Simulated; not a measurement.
# Simulated STM of Al(100)-c(2x2)-Li, hollow site, part 2 of 2

What would an STM show on Al(100)-c(2x2)-Li, hollow site at several biases?

Plane-wave DFT, PBEsol, built-in PAW (the session's first sound run).

So far, work function, upper face (eV): step 2 (relaxation) 2.21; step 3 (band densities for the images) 2.17.

## Step 4: Another functional: hamiltonian.xc = "r2scan"

This step: plane-wave DFT, r2SCAN, built-in PAW; Tersoff-Hamann images, but for the change named below.

The geometry is kept and the functional is r2SCAN; other changes against the main runs: but for the change named below files and cutoff 420 → 500.

File input.yaml:

```yaml
crystal:
  lattice:
    - [4.05, 0.0, 0.0]
    - [0.0, 4.05, 0.0]
    - [0.0, 0.0, 24.6071484915]
  atoms:
    - { symbol: Al, position: [0.0, 0.5, 0.3454280777] }
    - { symbol: Al, position: [0.5, 0.0, 0.3454280777] }
    - { symbol: Al, position: [0.0, 0.0, 0.4277212373] }
    - { symbol: Al, position: [0.5, 0.5, 0.4277212373] }
    - { symbol: Al, position: [0.0, 0.5, 0.5112132772] }
    - { symbol: Al, position: [0.5, 0.0, 0.5109729919] }
    - { symbol: Al, position: [0.0, 0.0, 0.592724569] }
    - { symbol: Al, position: [0.5, 0.5, 0.592724569] }
    - { symbol: Li, position: [0.5, 0.0, 0.6691670361] }
kpoints:
  mp_grid: { grid: [16, 16, 1] }
hamiltonian:
  xc: r2scan
scf:
  occupations: { method: fermi_dirac, width: 0.05 }
  convergence: { dr2_threshold: 1.0e-09 }
  n_extra_bands: 20
efield:
  axis: 3
  dipole_correction: true
  ramp_position: 0.97
  ramp_width: 0.06
output:
  band_densities: [{ e_range: [-0.5, 0] }, { e_range: [0, 0.5] }]
  write_potential: true
  write_density: true
  volumetric_format: npy
```

Started as:

```sh
$ dft run input.yaml --threads 2 --pin off --max-ram 3072MiB --backend cpu --events-out ev --progress --plain --runs-dir out
```

Wall time 21 s (2 threads of AMD EPYC 9R45, shared host); peak memory 1.7 GiB.

This step gave:

```
energy at zero smearing        : -4526.5510 eV
work function, upper face      : 1.981 eV
work function, lower face      : 4.327 eV
dipole along the normal        : 0.2127 e·Å
decay constant at -0.5 V       : 0.6205 Å⁻¹
decay constant at +0.5 V       : 0.6013 Å⁻¹
step between the vacuum levels : -2.346 eV
```

Tip height over the top atom over a1 and a2. Constant current at the density 1.926e-04 e/Å^3, sample bias -0.5 V.

Values in Å, 12 rows by 16 columns, each cell a mean:
```
3.500 3.502 3.508 3.515 3.523 3.531 3.537 3.541 3.541 3.539 3.534 3.527 3.519 3.511 3.505 3.501
3.492 3.495 3.500 3.508 3.516 3.524 3.531 3.535 3.536 3.533 3.528 3.521 3.513 3.504 3.498 3.493
3.479 3.482 3.488 3.496 3.505 3.514 3.521 3.525 3.526 3.523 3.518 3.510 3.501 3.492 3.485 3.480
3.466 3.469 3.475 3.484 3.494 3.503 3.510 3.515 3.516 3.513 3.507 3.499 3.489 3.480 3.472 3.467
3.453 3.457 3.464 3.473 3.483 3.493 3.501 3.505 3.506 3.504 3.497 3.488 3.478 3.468 3.460 3.455
3.448 3.451 3.458 3.468 3.478 3.488 3.496 3.501 3.502 3.499 3.493 3.484 3.473 3.463 3.454 3.449
3.449 3.453 3.460 3.469 3.480 3.490 3.497 3.502 3.503 3.500 3.494 3.485 3.475 3.465 3.456 3.451
3.458 3.461 3.468 3.477 3.487 3.496 3.504 3.508 3.510 3.507 3.501 3.492 3.482 3.472 3.464 3.459
3.471 3.474 3.481 3.489 3.499 3.507 3.514 3.519 3.520 3.517 3.511 3.503 3.494 3.485 3.477 3.472
3.485 3.488 3.493 3.501 3.510 3.518 3.525 3.529 3.530 3.527 3.522 3.514 3.506 3.497 3.490 3.486
3.496 3.499 3.504 3.512 3.520 3.527 3.534 3.538 3.539 3.536 3.531 3.524 3.516 3.508 3.501 3.497
3.501 3.504 3.509 3.516 3.524 3.532 3.538 3.542 3.543 3.540 3.535 3.528 3.521 3.513 3.506 3.502
```
Columns: a1 from 0 to 0.967; rows upwards: a2 from 0 to 0.967.

Tip height over the top atom over a1 and a2. Constant current at the density 9.463e-04 e/Å^3, sample bias +0.5 V.

Ten even steps from '_' (3.44 Å) to '@' (3.55 Å), each cell a mean:
```
==++++++++****####%%%%@@@@@@@@@@@@@@@@@@%%%%####****++++++++
======++++****####%%%%%%@@@@@@@@@@@@@@%%%%%%####****++++====
========++++****####%%%%%%@@@@@@@@@@%%%%%%####****++++======
------======++++****####%%%%%%%%%%%%%%####****++++======----
----------====++++****######%%%%%%######****++++====--------
::::::::----====++++******##########******++++====----::::::
......::::::----====++++**************++++====----::::::....
..........::::----====++++++******++++++====----::::........
________....::::----====++++++++++++++====----::::....______
__________....::----======++++++++++======----::....________
__________....::::----======++++++======----::::....________
__________....::::----======++++++======----::::....________
________....::::----======++++++++++======----::::....______
____......::::----====++++++++++++++++++====----::::......__
........::::----====++++**************++++====----::::......
::::::::::----====++++******######******++++====----::::::::
::::------====++++****##################****++++====------::
------======++++****####%%%%%%%%%%%%%%####****++++======----
========++++++****####%%%%%%@@@@@@%%%%%%####****++++++======
======++++++****####%%%%@@@@@@@@@@@@@@%%%%####****++++++====
==++++++++****####%%%%@@@@@@@@@@@@@@@@@@%%%%####****++++++++
++++++++++****####%%%%@@@@@@@@@@@@@@@@@@%%%%####****++++++++
```
Columns: a1 from 0 to 0.967; rows upwards: a2 from 0 to 0.967.

The work function comes to 1.98 eV, -0.19 eV from the first level.

## Step 5: Another functional: hamiltonian.xc = "lda"

This step: plane-wave DFT, LDA, built-in PAW; Tersoff-Hamann images, but for the change named below.

The geometry is kept and the functional is LDA; other changes against the main runs: but for the change named below files.

input.yaml: that of step 4 with these lines changed.

```diff
@@ -18,3 +18,3 @@
 hamiltonian:
-  xc: r2scan
+  xc: lda
 scf:
```

Run time: 10 s. Hardware: 2 threads; peak memory 1.1 GiB.

This step gave:

```
energy at zero smearing        : -4302.7253 eV
work function, upper face      : 2.320 eV
work function, lower face      : 4.405 eV
dipole along the normal        : 0.1890 e·Å
decay constant at -0.5 V       : 0.6780 Å⁻¹
decay constant at +0.5 V       : 0.6586 Å⁻¹
step between the vacuum levels : -2.085 eV
```

Tip height over the top atom over a1 and a2. Constant current at the density 1.755e-04 e/Å^3, sample bias -0.5 V.

Ten even steps from '_' (3.44 Å) to '@' (3.54 Å), each cell a mean:
```
++++********####%%%%%%@@@@@@@@@@@@@@@@@@%%%%%%####********++
++++++******######%%%%@@@@@@@@@@@@@@@@@@%%%%######******++++
++++++++++****######%%%%%%@@@@@@@@@@%%%%%%######****++++++++
========++++******####%%%%%%%%%%%%%%%%%%####******++++======
------======++++****####%%%%%%%%%%%%%%####****++++======----
::::------====++++****##################****++++====------::
..::::::::----==++++******##########******++++==----::::::::
........::::----====++++**************++++====----::::......
______....::::----====++++**********++++====----::::....____
________....::::--====++++++******++++++====--::::....______
________....::::--====++++++++**++++++++====--::::....______
________....::::--====++++++******++++++====--::::....______
______....::::----====++++**********++++====----::::....____
__........::----====++++**************++++====----::........
....::::::----====++++****##########****++++====----::::::..
::::::------====++++****##############****++++====------::::
--------====++++****######%%%%%%%%%%######****++++====------
========++++++****####%%%%%%%%%%%%%%%%%%####****++++++======
====++++++******####%%%%%%@@@@@@@@@@%%%%%%####******++++++==
++++++++****######%%%%%%@@@@@@@@@@@@@@%%%%%%######****++++++
++++********####%%%%%%@@@@@@@@@@@@@@@@@@%%%%%%####********++
++********######%%%%@@@@@@@@@@@@@@@@@@@@@@%%%%######********
```
Columns: a1 from 0 to 0.967; rows upwards: a2 from 0 to 0.967.

Tip height over the top atom over a1 and a2. Constant current at the density 9.597e-04 e/Å^3, sample bias +0.5 V.

Ten even steps from '_' (3.43 Å) to '@' (3.56 Å), each cell a mean:
```
++++++++******####%%%%@@@@@@@@@@@@@@@@@@%%%%####******++++++
==++++++++****####%%%%@@@@@@@@@@@@@@@@@@%%%%####****++++++++
======++++++****####%%%%%%@@@@@@@@@@%%%%%%####****++++++====
----======++++****####%%%%%%%%%%%%%%%%%%####****++++======--
--------====++++****########%%%%%%########****++++====------
::::::------====++++****##############****++++====------::::
....::::::----====++++******************++++====----::::::..
........::::----====++++++**********++++++====----::::......
______......::::--======++++++++++++++======--::::......____
________....::::----====++++++++++++++====----::::....______
__________....::----======++++++++++======----::....________
________....::::----====++++++++++++++====----::::....______
________....::::----====++++++++++++++====----::::....______
____......::::----====++++++******++++++====----::::......__
......::::::--====++++++**************++++++====--::::::....
::::::::----====++++******##########******++++====----::::::
----------====++++****########%%########****++++====--------
----======++++****######%%%%%%%%%%%%%%######****++++======--
========++++****####%%%%%%@@@@@@@@@@%%%%%%####****++++======
====++++++****####%%%%%%@@@@@@@@@@@@@@%%%%%%####****++++++==
++++++++******####%%%%@@@@@@@@@@@@@@@@@@%%%%####******++++++
++++++++****######%%%%@@@@@@@@@@@@@@@@@@%%%%######****++++++
```
Columns: a1 from 0 to 0.967; rows upwards: a2 from 0 to 0.967.

The work function comes to 2.32 eV, +0.15 eV from the first level.

## Step 6: A changed input

This step: plane-wave DFT, PBEsol, built-in PAW; Tersoff-Hamann images.

A run with a changed input: it repeats the earlier run that gave the images with kpoints.mp_grid.grid from [16, 16, 1] to [4, 4, 1]; its output block differs too.

input.yaml: that of step 5 with these lines changed.

```diff
@@ -16,5 +16,5 @@
 kpoints:
-  mp_grid: { grid: [16, 16, 1] }
+  mp_grid: { grid: [4, 4, 1] }
 hamiltonian:
-  xc: lda
+  xc: pbesol
 scf:
```

The job ended after 1.5 s (2 threads; peak memory 0.57 GiB; 2.7 s of CPU time).

```csv
quantity,this run,earlier run,difference
"work function, upper face (eV)",2.343,2.169,0.17
"work function, lower face (eV)",4.215,4.303,-0.088
dipole along the normal (e·Å),0.1697,0.1935,-0.024
decay constant at -0.5 V (Å⁻¹),0.6779,0.6636,0.014
"corrugation at -0.5 V, setpoint from 3.5 Å (Å)",0.1125,0.1006,0.012
decay constant at +0.5 V (Å⁻¹),0.6693,0.6430,0.026
"corrugation at +0.5 V, setpoint from 3.5 Å (Å)",0.1671,0.1342,0.033
```

What moves beyond 0.01 in its unit (for the dipole 0.5 % and 5e-5 e·Å, for corrugations under 0.1 Å a tenth of their size): dipole along the normal (-0.0238 e·Å), work function, upper face (+0.174 eV), work function, lower face (-0.0879 eV), corrugation at +0.5 V, setpoint from 3.5 Å (+0.0329 Å) and decay constant at +0.5 V (+0.0263 Å⁻¹), among others.

The change shows in the results, which are not taken further.

## Step 7: A changed input: efield.amplitude = 0.02 and efield.ramp_width = 0.04

Another changed input: it repeats the earlier run that gave the images with efield.amplitude to 0.02 and efield.ramp_width from 0.06 to 0.04; its output block differs too.

input.yaml: that of step 6 with these lines changed.

```diff
@@ -16,3 +16,3 @@
 kpoints:
-  mp_grid: { grid: [4, 4, 1] }
+  mp_grid: { grid: [16, 16, 1] }
 hamiltonian:
@@ -27,3 +27,4 @@
   ramp_position: 0.97
-  ramp_width: 0.06
+  ramp_width: 0.04
+  amplitude: 0.02
 output:
```

Wall time 12 s (2 threads); peak memory 1.1 GiB; 24 s of CPU time.

Numbers from this step:

```
energy at zero smearing  : -4397.4980 eV
dipole along the normal  : 0.2159 e·Å
decay constant at -0.5 V : 0.6727 Å⁻¹
decay constant at +0.5 V : 0.6519 Å⁻¹
```

Tip height over the top atom over a1 and a2. Constant current at the density 1.583e-04 e/Å^3, sample bias -0.5 V.

Ten even steps from '_' (3.442 Å) to '@' (3.541 Å), each cell a mean:
```
**********######%%%%@@@@@@@@@@@@@@@@@@@@@@%%%%######********
************####%%%%%%@@@@@@@@@@@@@@@@@@%%%%%%####**********
++++++++******####%%%%%%@@@@@@@@@@@@@@%%%%%%####******++++++
======++++++****######%%%%%%%%@@%%%%%%%%######****++++++====
----======++++++****####%%%%%%%%%%%%%%####****++++++======--
::::------====++++****##################****++++====------::
::::::::::----==++++****##############****++++==----::::::::
........::::----==++++******######******++++==----::::......
______....::::--====++++**************++++====--::::....____
________....::----====++**************++====----::....______
________....::::--====++++**********++++====--::::....______
________....::----====++++**********++++====----::....______
______....::::----==++++**************++++==----::::....____
........::::----====++********##********++====----::::......
....::::::----==++++******##########******++++==----::::::..
::::::------==++++****##################****++++==------::::
------======++++****######%%%%%%%%%%######****++++======----
========++++******####%%%%%%%%%%%%%%%%%%####******++++======
++++++++++****######%%%%%%@@@@@@@@@@%%%%%%######****++++++++
++++********######%%%%@@@@@@@@@@@@@@@@@@%%%%######********++
**********######%%%%@@@@@@@@@@@@@@@@@@@@@@%%%%######********
********########%%%%@@@@@@@@@@@@@@@@@@@@@@%%%%########******
```
Columns: a1 from 0 to 0.967; rows upwards: a2 from 0 to 0.967.

Tip height over the top atom over a1 and a2. Constant current at the density 8.821e-04 e/Å^3, sample bias +0.5 V.

Ten even steps from '0' (3.43 Å) to '9' (3.56 Å), each cell a mean:
```
555666778889999999998887766655
555566677889999999998877666555
445555667788899999888776655554
444445566778888888887766554444
333344556677788888777665544333
222333445666777777766654433322
112223344556666766665544332221
111122334455666666655443322111
000111233445556665554433211100
000011223344555555544332211000
000011223344555555544332211000
000011223344555555544332211000
000111233445556665554433211100
011112234455566666555443221111
111223344556666666665544332211
222233445566777777766554433222
333344456667778887776665444333
444445566777888888877766554444
444555667788899999888776655544
555556677888999999988877665555
555666778889999999998887766655
555666778899999999999887766655
```
Columns: a1 from 0 to 0.967; rows upwards: a2 from 0 to 0.967.

```csv
quantity,this run,earlier run,difference
dipole along the normal (e·Å),0.2159,0.1935,0.022
decay constant at -0.5 V (Å⁻¹),0.6727,0.6636,0.0091
"corrugation at -0.5 V, setpoint from 3.5 Å (Å)",0.09936,0.1006,-0.0012
decay constant at +0.5 V (Å⁻¹),0.6519,0.6430,0.0089
"corrugation at +0.5 V, setpoint from 3.5 Å (Å)",0.1328,0.1342,-0.0014
```

The applied field differs between the two, so the dipoles differ in any case.

## Step 8: Outcome

```
work function                                                         : 2.17 eV
filled states, sample bias -0.1 V, setpoint the mean density at 3.5 Å : corrugation 0.12 Å, highest over Li
filled states, sample bias -0.5 V, setpoint the mean density at 3.5 Å : corrugation 0.10 Å, highest over Li
filled states, sample bias -1 V, setpoint the mean density at 3.5 Å   : corrugation 0.089 Å, highest over Li
empty states, sample bias +0.1 V, setpoint the mean density at 3.5 Å  : corrugation 0.12 Å, highest over Li
empty states, sample bias +0.5 V, setpoint the mean density at 3.5 Å  : corrugation 0.13 Å, highest over Li
empty states, sample bias +1 V, setpoint the mean density at 3.5 Å    : corrugation 0.16 Å, highest over Li
```

The bright spots lie over Li in the filled states and over Li in the empty states, with corrugations from 0.089 to 0.16 Å. Between 3 and 5 Å the density falls as exp(−2κz) with κ from 0.64 to 0.68 Å⁻¹, so the current drops by a factor of 3.6 to 3.9 per ångström. Windows of 0.1 eV or less hold few states of the mesh, so their images are sensitive to sampling. The Tersoff-Hamann model takes an s-wave tip and leaves out forces between tip and sample. The in-plane cell was held at the value typed in, not relaxed.

[Logs are printed without paths, hosts, clocks, repeated set-up lines and the standing remarks that a program may print on its own settings, such as how far it seeks lower states.]

[Hosts, paths, dates, database ids (printed as entryN), source tags and the programs' standing remarks are cut or masked in the printed files.]
